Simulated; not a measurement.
**Pd(100) / 5.0 Å / 1 layer Ag(100) / 4.5 Å / Pd(100): current against voltage**

Wanted: I(V), the biased transmission and the potential profile of Pd(100) / 5.0 Å / 1 layer Ag(100) / 4.5 Å / Pd(100).

Method: plane-wave DFT, PBE, PAW files; density and current solved under bias between two reservoirs (Landauer), atoms on ideal sites; PAW set soft_1.

## Step 1: Set-up

The cell holds 27 atoms: 26 Pd and 1 Ag. Cell: a = 2.751 Å, b = 2.751 Å, c = 70.178 Å, α = 90.0°, β = 90.0°, γ = 90.0°. It derives from Pd and Ag. Regions: left lead, 13 atoms (13 Pd); right lead, 13 atoms (13 Pd); film, 1 atom (1 Ag). Vacuum lies along c.

## Step 2: With a voltage probe of 100 meV

The density is solved on a 7×7 mesh with one point along the slab's normal, since vacuum closes the cell; the transmission takes a finer 14×14 mesh, because tunnelling weighs small parts of the zone. The current is taken at 300 K, and the energy step of 0.036 eV resolves that Fermi function; the density is filled with the wider smearing of 0.1 eV, which the coarser mesh needs. The outer part of each lead acts as a reservoir. The middle film gets a voltage probe: a level width of 0.1 eV and a Fermi level of its own, at which no net current enters it.

input.yaml reads:

```yaml
crystal:
  lattice:
    - [2.7505039575, 0.0, 0.0]
    - [0.0, 2.7505039575, 0.0]
    - [0.0, 0.0, 70.1776]
  atoms:
    - { symbol: Pd, position: [0.0, 0.0, 0.0997469278] }
    - { symbol: Pd, position: [0.5, 0.5, 0.1274608992] }
    - { symbol: Pd, position: [0.0, 0.0, 0.1551748706] }
    - { symbol: Pd, position: [0.5, 0.5, 0.182888842] }
    - { symbol: Pd, position: [0.0, 0.0, 0.2106028134] }
    - { symbol: Pd, position: [0.5, 0.5, 0.2383167848] }
    - { symbol: Pd, position: [0.0, 0.0, 0.2660307563] }
    - { symbol: Pd, position: [0.5, 0.5, 0.2937447277] }
    - { symbol: Pd, position: [0.0, 0.0, 0.3214586991] }
    - { symbol: Pd, position: [0.5, 0.5, 0.3491726705] }
    - { symbol: Pd, position: [0.0, 0.0, 0.3768866419] }
    - { symbol: Pd, position: [0.5, 0.5, 0.4046006133] }
    - { symbol: Pd, position: [0.0, 0.0, 0.4323145847] }
    - { symbol: Ag, position: [0.5, 0.5, 0.5035623903] }
    - { symbol: Pd, position: [0.0, 0.0, 0.5676854153] }
    - { symbol: Pd, position: [0.5, 0.5, 0.5953993867] }
    - { symbol: Pd, position: [0.0, 0.0, 0.6231133581] }
    - { symbol: Pd, position: [0.5, 0.5, 0.6508273295] }
    - { symbol: Pd, position: [0.0, 0.0, 0.6785413009] }
    - { symbol: Pd, position: [0.5, 0.5, 0.7062552723] }
    - { symbol: Pd, position: [0.0, 0.0, 0.7339692437] }
    - { symbol: Pd, position: [0.5, 0.5, 0.7616832152] }
    - { symbol: Pd, position: [0.0, 0.0, 0.7893971866] }
    - { symbol: Pd, position: [0.5, 0.5, 0.817111158] }
    - { symbol: Pd, position: [0.0, 0.0, 0.8448251294] }
    - { symbol: Pd, position: [0.5, 0.5, 0.8725391008] }
    - { symbol: Pd, position: [0.0, 0.0, 0.9002530722] }
kpoints:
  mp_grid: { grid: [7, 7, 1] }
hamiltonian:
  xc: pbe
  pseudopotentials: { kind: paw, paw: { folder: soft_1 } }
scf:
  occupations: { method: fermi_dirac, width: 0.1 }
  max_iter: 80
output:
  current_voltage:
    leads: [[5, 7], [19, 21]]
    bias: [0.5]
    kmesh: [14, 14]
    de: 0.036
    electrode_ends: [12, 14]
    voltage_probe: { sites: [13, 13], broadening: 0.1 }
  write_potential: true
  write_density: true
  volumetric_format: npy
```

The run is started by

```bash
$ dft run input.yaml --threads 4 --pin off --max-ram 15360MiB --backend cpu --events-out ev --progress --plain --runs-dir out
```

Numbers of over 12 decimals in the logs are rounded to 6 here.

Output:

```text
Engine: dft, aarch64-unknown-linux-gnu
Pseudopotentials: kind: paw
Pseudopotential: Pd, paw, valence charge 18, recommended cutoff 420 eV (normal), soft_1/Pd.paw
Pseudopotential: Ag, paw, valence charge 19, recommended cutoff 420 eV (normal), soft_1/Ag.paw
Functional definition: PBE
  parameter kappa = 0.804
  parameter beta = 0.066725
  exchange = pbe_x(kappa = kappa, mu = beta*pi^2/3)
  correlation = pbe_c(beta = beta)
Crystal: 27 atoms, lattice volume = 530.913 Å³
Basis set: ecut = 420 eV, 10591 PW (Γ)
Bands: 293, of which v1, the nominal top of the filled ones, is band 244 counted from 1 (243 counted from 0)
Symmetry: 8 space group operations
Space group: P4mm (ITA 99), of the structure as read, at distance tolerance 8.1e-5 Å
k-points: 10 of 49
Non-local potential: Pd, projectors of the file, l = 0: 2, l = 1: 2, l = 2: 2, l = 3: 1
Non-local potential: Ag, projectors of the file, l = 0: 3, l = 1: 2, l = 2: 2, l = 3: 1
PAW form: soft (Blöchl's): semilocal exchange-correlation on the pseudo side does not see the compensation charge
PAW one-centre angular grid: Pd, 590 points (default); XC on 64 Gauss nodes
PAW one-centre angular grid: Ag, 590 points (default); XC on 64 Gauss nodes
Initial wavefunctions: pseudopotential atomic-orbital guess
Functional: x = pbe(κ = 0.804, μ = 0.219515), c = pbe(β = 0.066725)
SCF iter   1: F=—  HF=-188908.512555 eV  |F-HF|=—  |Δ(HF+E_count)|=         —  Δρ=1.37e-1  dr2=2.60e2  ethr=3.10e-3  ⟨swp⟩=5.4  Hψ=10321  notcnv=0  defer=127
preconditioner: auto → LDOS  [metal: Δε(μ)=0.014 eV  Ē_g=7.615 eV  σ=0.100 eV  W_gap=0.03  n_scr=184 (ndim 8)  ℏωp=26.5 eV  f_vac=0.228  D(μ)=52.67/eV (n_scr^D=654)  β→1.0]
SCF iter   2: F=—  HF=-188925.633280 eV  |F-HF|=—  |Δ(HF+E_count)|=    1.71e1  Δρ=1.76e-1  dr2=1.91e2  ethr=3.10e-3  ⟨swp⟩=3.3  Hψ=7607  notcnv=0  defer=224
SCF iter   3: F=—  HF=-188885.980366 eV  |F-HF|=—  |Δ(HF+E_count)|=    3.97e1  Δρ=5.72e-2  dr2=3.16e2  ethr=3.10e-3  ⟨swp⟩=2.5  Hψ=6155  notcnv=0  defer=292
SCF iter   4: F=—  HF=-188883.503648 eV  |F-HF|=—  |Δ(HF+E_count)|=    2.48e0  Δρ=1.35e-2  dr2=4.64e0  ethr=3.10e-3  ⟨swp⟩=2.6  Hψ=4816  notcnv=0  defer=279
SCF iter   5: F=—  HF=-188883.495105 eV  |F-HF|=—  |Δ(HF+E_count)|=   8.54e-3  Δρ=6.45e-3  dr2=7.53e-1  ethr=9.52e-4  ⟨swp⟩=2.1  Hψ=4941  notcnv=0  defer=275
SCF iter   6: F=—  HF=-188883.443629 eV  |F-HF|=—  |Δ(HF+E_count)|=   5.15e-2  Δρ=2.87e-3  dr2=4.02e-1  ethr=1.55e-4  ⟨swp⟩=2.1  Hψ=4942  notcnv=0  defer=270
SCF iter   7: F=—  HF=-188883.431887 eV  |F-HF|=—  |Δ(HF+E_count)|=   1.17e-2  Δρ=1.10e-3  dr2=3.05e-2  ethr=8.26e-5  ⟨swp⟩=1.8  Hψ=3263  notcnv=0  defer=269
SCF iter   8: F=—  HF=-188883.430464 eV  |F-HF|=—  |Δ(HF+E_count)|=   1.42e-3  Δρ=5.20e-4  dr2=1.02e-2  ethr=6.26e-6  ⟨swp⟩=2.3  Hψ=5114  notcnv=0  defer=269
SCF iter   9: F=—  HF=-188883.430347 eV  |F-HF|=—  |Δ(HF+E_count)|=   1.17e-4  Δρ=3.26e-4  dr2=5.98e-3  ethr=2.09e-6  ⟨swp⟩=1.8  Hψ=2970  notcnv=0  defer=269
SCF iter  10: F=—  HF=-188883.430210 eV  |F-HF|=—  |Δ(HF+E_count)|=   1.37e-4  Δρ=1.74e-4  dr2=1.97e-3  ethr=1.23e-6  ⟨swp⟩=1.8  Hψ=3297  notcnv=0  defer=269
SCF iter  11: F=—  HF=-188883.430159 eV  |F-HF|=—  |Δ(HF+E_count)|=   5.11e-5  Δρ=9.66e-5  dr2=2.07e-4  ethr=4.05e-7  ⟨swp⟩=2.0  Hψ=3295  notcnv=0  defer=269
SCF iter  12: F=—  HF=-188883.430181 eV  |F-HF|=—  |Δ(HF+E_count)|=   2.21e-5  Δρ=2.67e-5  dr2=9.04e-6  ethr=4.25e-8  ⟨swp⟩=2.5  Hψ=4866  notcnv=0  defer=269
SCF iter  13: F=—  HF=-188883.429713 eV  |F-HF|=—  |Δ(HF+E_count)|=   4.68e-4  Δρ=1.33e-5  dr2=4.04e-6  ethr=1.86e-9  ⟨swp⟩=2.0  Hψ=4173  notcnv=0  defer=269
SCF iter  14: F=—  HF=-188883.429713 eV  |F-HF|=—  |Δ(HF+E_count)|=   8.15e-8  Δρ=6.65e-6  dr2=6.85e-7  ethr=8.29e-10  ⟨swp⟩=2.0  Hψ=3232  notcnv=0  defer=269
SCF iter  15: F=—  HF=-188883.429713 eV  |F-HF|=—  |Δ(HF+E_count)|=   4.63e-9  Δρ=3.89e-6  dr2=2.54e-7  ethr=1.41e-10  ⟨swp⟩=2.0  Hψ=3825  notcnv=0  defer=269
SCF iter  16: F=-188883.429713 eV  HF=-188883.429713 eV  |F-HF|=5.70e-8  |Δ(HF+E_count)|=   1.22e-9  Δρ=1.91e-6  dr2=6.22e-8  ethr=2.05e-11  ⟨swp⟩=12.4  Hψ=11493  notcnv=0
SCF 1 converged in 16 iterations: F = -188883.429713 eV  dr2 = 6.22e-8
  greatest PAW one-centre occupation: 1.001 electrons in one spin orbital (limit 2), on the Ag atom at site 13 (counted from 0), in its partial waves of l = 0
bias +0 V, iteration  1: dr2 3.15e-1 eV, mean Fermi level 13.5386 eV
bias +0 V, iteration  2: dr2 1.15e-2 eV, mean Fermi level 13.5353 eV
bias +0 V, iteration  3: dr2 5.24e-3 eV, mean Fermi level 13.5405 eV
bias +0 V, iteration  4: dr2 7.48e-4 eV, mean Fermi level 13.5374 eV
bias +0 V, iteration  5: dr2 9.07e-5 eV, mean Fermi level 13.5380 eV
bias +0 V, iteration  6: dr2 1.87e-5 eV, mean Fermi level 13.5382 eV
bias +0 V, iteration  7: dr2 2.54e-6 eV, mean Fermi level 13.5381 eV
bias +0 V, iteration  8: dr2 3.93e-7 eV, mean Fermi level 13.5380 eV
bias +0 V, iteration  9: dr2 6.99e-8 eV, mean Fermi level 13.5381 eV
transmission: 170 of 1692 steps passed
transmission: 341 of 1692 steps passed
[...]
transmission: 1692 of 1692 steps passed
bias +0.5 V, iteration  1: dr2 2.90e3 eV, mean Fermi level 13.6120 eV
bias +0.5 V, iteration  2: dr2 8.17e2 eV, mean Fermi level 13.5422 eV
bias +0.5 V, iteration  3: dr2 6.80e0 eV, mean Fermi level 13.5535 eV
bias +0.5 V, iteration  4: dr2 5.47e0 eV, mean Fermi level 13.5472 eV
bias +0.5 V, iteration  5: dr2 4.47e-1 eV, mean Fermi level 13.5458 eV
bias +0.5 V, iteration  6: dr2 6.91e-2 eV, mean Fermi level 13.5452 eV
bias +0.5 V, iteration  7: dr2 7.18e-2 eV, mean Fermi level 13.5452 eV
bias +0.5 V, iteration  8: dr2 8.53e-3 eV, mean Fermi level 13.5453 eV
bias +0.5 V, iteration  9: dr2 1.42e-3 eV, mean Fermi level 13.5455 eV
bias +0.5 V, iteration 10: dr2 4.57e-5 eV, mean Fermi level 13.5455 eV
bias +0.5 V, iteration 11: dr2 1.32e-4 eV, mean Fermi level 13.5455 eV
bias +0.5 V, iteration 12: dr2 7.06e-6 eV, mean Fermi level 13.5455 eV
bias +0.5 V, iteration 13: dr2 1.37e-6 eV, mean Fermi level 13.5455 eV
bias +0.5 V, iteration 14: dr2 7.33e-7 eV, mean Fermi level 13.5455 eV
bias +0.5 V, iteration 15: dr2 1.81e-7 eV, mean Fermi level 13.5455 eV
bias +0.5 V, iteration 16: dr2 1.81e-7 eV, mean Fermi level 13.5455 eV
bias +0.5 V, iteration 17: dr2 1.16e-8 eV, mean Fermi level 13.5455 eV
transmission: 170 of 1692 steps passed
transmission: 341 of 1692 steps passed
[...]
transmission: 1692 of 1692 steps passed
bias +0.5 V, iteration  1: dr2 2.45e-3 eV, mean Fermi level 13.5453 eV
bias +0.5 V, iteration  2: dr2 5.92e-4 eV, mean Fermi level 13.5447 eV
bias +0.5 V, iteration  3: dr2 3.40e-5 eV, mean Fermi level 13.5445 eV
bias +0.5 V, iteration  4: dr2 9.24e-6 eV, mean Fermi level 13.5444 eV
bias +0.5 V, iteration  5: dr2 8.94e-7 eV, mean Fermi level 13.5444 eV
bias +0.5 V, iteration  6: dr2 6.37e-8 eV, mean Fermi level 13.5444 eV
transmission: 170 of 1692 steps passed
transmission: 341 of 1692 steps passed
[...]
transmission: 1692 of 1692 steps passed
bias +0.5 V, iteration  1: dr2 8.18e-4 eV, mean Fermi level 13.5446 eV
bias +0.5 V, iteration  2: dr2 2.77e-4 eV, mean Fermi level 13.5451 eV
bias +0.5 V, iteration  3: dr2 4.96e-5 eV, mean Fermi level 13.5451 eV
bias +0.5 V, iteration  4: dr2 1.57e-5 eV, mean Fermi level 13.5451 eV
bias +0.5 V, iteration  5: dr2 1.31e-6 eV, mean Fermi level 13.5451 eV
bias +0.5 V, iteration  6: dr2 4.97e-8 eV, mean Fermi level 13.5450 eV
transmission: 170 of 1692 steps passed
transmission: 341 of 1692 steps passed
[...]
transmission: 1692 of 1692 steps passed
WARN: The output density's exchange-correlation potential varies sharply where the density is thin. Do not read a vacuum level from v_tot or v_xc, or from such a field of the output density. On a cell that repeats whose density bears no net charge and no dipole along the vacuum's axis use v_es (v_loc + v_h of the components); under efield.dipole_correction with no amplitude use v_es + v_field, which holds any externa [...]
SCF converged after 16 iterations
Free energy (F): -188883.429713 eV
Harris-Foulkes:  -188883.429713 eV  (|F-HF|=5.70e-8)
Internal energy: -188881.754807 eV  (E = F + TS)
E sigma→0 (E₀):  -188882.592260 eV
Entropy (-TS):   -1.674906 eV (-62.034 meV/atom)
Fermi energy:    13.534600 eV
--- Per-component energies (eV) ---
  E_band       = -6757.524652
  E_kinetic    = 12138.939898
  E_local      = -770870.266796  (includes V_loc(G=0)·N_el)
  E_nonlocal   = 9673.177563
  E_hartree    = 379326.718459
  E_xc         = -3758.461001
  E_vxc        = -4752.833036  (∫ρ·V_xc dr)
  E_paw        = -103042.104295  (= ΣΔE_a)
  E_vpaw       = -11600.027742  (= ΣTr[D̂ρ^β])
  E_aug_tail   = 0.006636  (compensation charges beyond the density's cutoff)
  E_ewald      = 287650.234729
  E_smearing   = -1.674906  (= −TS)
  E_closure    = -0.000000  (closes the sum)
  Σ components = -188883.429713   (vs F -188883.429713, Δ=0.00e0)
--- Band table (eV; the first three rows and the last of 10) ---
  k-point 0: bands = [... 240 lower, 13.1920, 13.1920, 13.3093, 13.3094, 13.3982, 13.3983, 13.4484, 13.4484, ... 45 higher]
  k-point 1: bands = [... 240 lower, 12.9732, 12.9734, 13.1317, 13.1319, 13.2073, 13.2077, 13.2984, 13.2987, ... 45 higher]
  k-point 2: bands = [... 240 lower, 13.1235, 13.1237, 13.2686, 13.2686, 13.3202, 13.3204, 13.3995, 13.3996, ... 45 higher]
  k-point 9: bands = [... 240 lower, 13.8768, 13.8862, 13.8867, 15.9752, 15.9755, 16.5284, 16.5296, 17.2359, ... 45 higher]
--- Current–voltage curve ---
  leads      : [5, 7] from 7.00 to 30.34 and [19, 21] from 39.84 to 63.18 Å, reservoirs outside 21.85 and 48.33
  electrodes : end at 30.34 and 39.84 Å
  density    : 326 bands, filled at a thermal energy of 1.000e-1 eV; current at 300 K
  bias (V)   current (A)   every other point   every other energy   edges, levels   drop (V)   electrons moved   misfit (meV)   iterations
        +0      0.0000e0            0.0000e0             0.0000e0        0.0000e0     +0.000            0.00e0           39.1   9
      +0.5     5.5847e-7           5.8464e-7            5.5912e-7       9.5638e-9     +0.498           6.63e-3           40.0   29
  At 0 V the conductance is 9.8161e-7 S, 1.2975e13 S/m².
```

The job ended after 19 min (4 threads of Arm Neoverse V1, shared host; peak memory 4.1 GiB).

Reading the cycles: dr2 is the Hartree energy of the density residual (eV), the measure of convergence; HF is the Harris–Foulkes estimate of the energy, which meets the free energy F at convergence.

This step gave:

```yaml
free_energy: -188883.4297 eV
energy_at_zero_smearing: -188882.5923 eV
fermi_energy: 13.53 eV
conductance_at_0_v: 1.30e13 S/m²
conductance_at_0_v_per_cell: 0.01267 G₀
current_at_0p5_v: 5.58e-7 A
voltage_drop_at_0p5_v: 0.4979 V
cell_area: 7.565 Å²
i_v_at_the_lowest_positive_bias_per_cell: 0.01442 G₀
```

Cell area 7.565 Å². Table of current through one cell, I by bias:

| bias (V) | current through one cell, I (μA) |
| --- | --- |
| 0.000 | 0 |
| 0.500 | 0.558 |

Curves for up to five of the biases; the window between the two Fermi levels is ±V/2. Table of transmission per spin, zone mean by energy, zero at the mean Fermi level; read off at these points:

| energy (eV) | 0 V | 0.5 V |
| --- | --- | --- |
| -0.540 | - | 0.00830 |
| -0.504 | - | 0.00918 |
| -0.432 | - | 0.00750 |
| -0.396 | - | 0.00918 |
| -0.324 | - | 0.00805 |
| -0.288 | 0.00757 | 0.00809 |
| -0.216 | 0.0179 | 0.0100 |
| -0.180 | 0.00725 | 0.0102 |
| -0.144 | 0.00946 | 0.00945 |
| -0.072 | 0.00886 | 0.00846 |
| -0.036 | 0.0112 | 0.00807 |
| 0.000 | 0.00857 | 0.00908 |
| 0.036 | 0.00841 | 0.0126 |
| 0.072 | 0.00800 | 0.00840 |
| 0.144 | 0.00839 | 0.0101 |
| 0.180 | 0.00878 | 0.00999 |
| 0.216 | 0.00922 | 0.0106 |
| 0.288 | 0.00968 | 0.00950 |
| 0.324 | - | 0.0104 |
| 0.396 | - | 0.0115 |
| 0.432 | - | 0.0119 |
| 0.504 | - | 0.0131 |
| 0.540 | - | 0.0137 |

Open channels of the leads at 0 V, zone mean against energy, zero at the Fermi level:

| energy (eV) | channels left | channels right |
| --- | --- | --- |
| -0.288 | 2.24 | 2.24 |
| -0.252 | 2.27 | 2.27 |
| -0.216 | 2.51 | 2.51 |
| -0.180 | 2.41 | 2.41 |
| -0.144 | 2.45 | 2.45 |
| -0.108 | 2.24 | 2.24 |
| -0.072 | 2.10 | 2.10 |
| -0.036 | 1.82 | 1.82 |
| 0.000 | 1.47 | 1.47 |
| 0.036 | 1.19 | 1.19 |
| 0.072 | 1.07 | 1.07 |
| 0.108 | 1.01 | 1.01 |
| 0.144 | 1.05 | 1.05 |
| 0.180 | 1.05 | 1.05 |
| 0.216 | 0.781 | 0.781 |
| 0.252 | 0.801 | 0.801 |
| 0.288 | 0.658 | 0.658 |

Hartree potential energy less that at 0 V, planar mean, 0.5 V against z:

| z (Å) | Hartree potential energy less that at 0 V, planar mean, 0.5 V (eV) |
| --- | --- |
| 0.0 | 0.00828 |
| 2.5 | 0.123 |
| 5.0 | 0.232 |
| 7.5 | 0.256 |
| 10.0 | 0.257 |
| 12.5 | 0.257 |
| 15.0 | 0.257 |
| 17.5 | 0.256 |
| 20.0 | 0.255 |
| 22.5 | 0.256 |
| 25.0 | 0.256 |
| 27.5 | 0.256 |
| 30.0 | 0.254 |
| 32.5 | 0.136 |
| 35.0 | -0.122 |
| 37.5 | -0.174 |
| 40.0 | -0.242 |
| 42.5 | -0.242 |
| 45.0 | -0.242 |
| 47.5 | -0.242 |
| 50.0 | -0.243 |
| 52.5 | -0.242 |
| 55.0 | -0.242 |
| 57.5 | -0.243 |
| 60.0 | -0.243 |
| 62.5 | -0.243 |
| 65.0 | -0.223 |
| 67.5 | -0.115 |
| 70.0 | 1.3e-4 |

The biased cycles converged, and the potential of a lead differs from one period to the next by at most 40 meV, within some hundredths of an eV as wanted.

By hand: at 0.5 V the transmission averages 0.00965 per spin between −V/2 and V/2, so I ≈ G0 T V = 7.748×10⁻⁵ S × 0.00965 × 0.5 V = 3.7e-7 A, against 5.6e-7 A from the program's sum. The listed transmission is the coherent part alone; the rest of the current passes by way of the voltage probe.

(Continued in part 2 of 2.)

[Logs are printed without paths, hosts, clocks, repeated set-up lines and the standing remarks that a program may print on its own settings, such as how far it seeks lower states.]

[Hosts, paths, dates, database ids (printed as entryN), source tags and the programs' standing remarks are cut or masked in the printed files.]
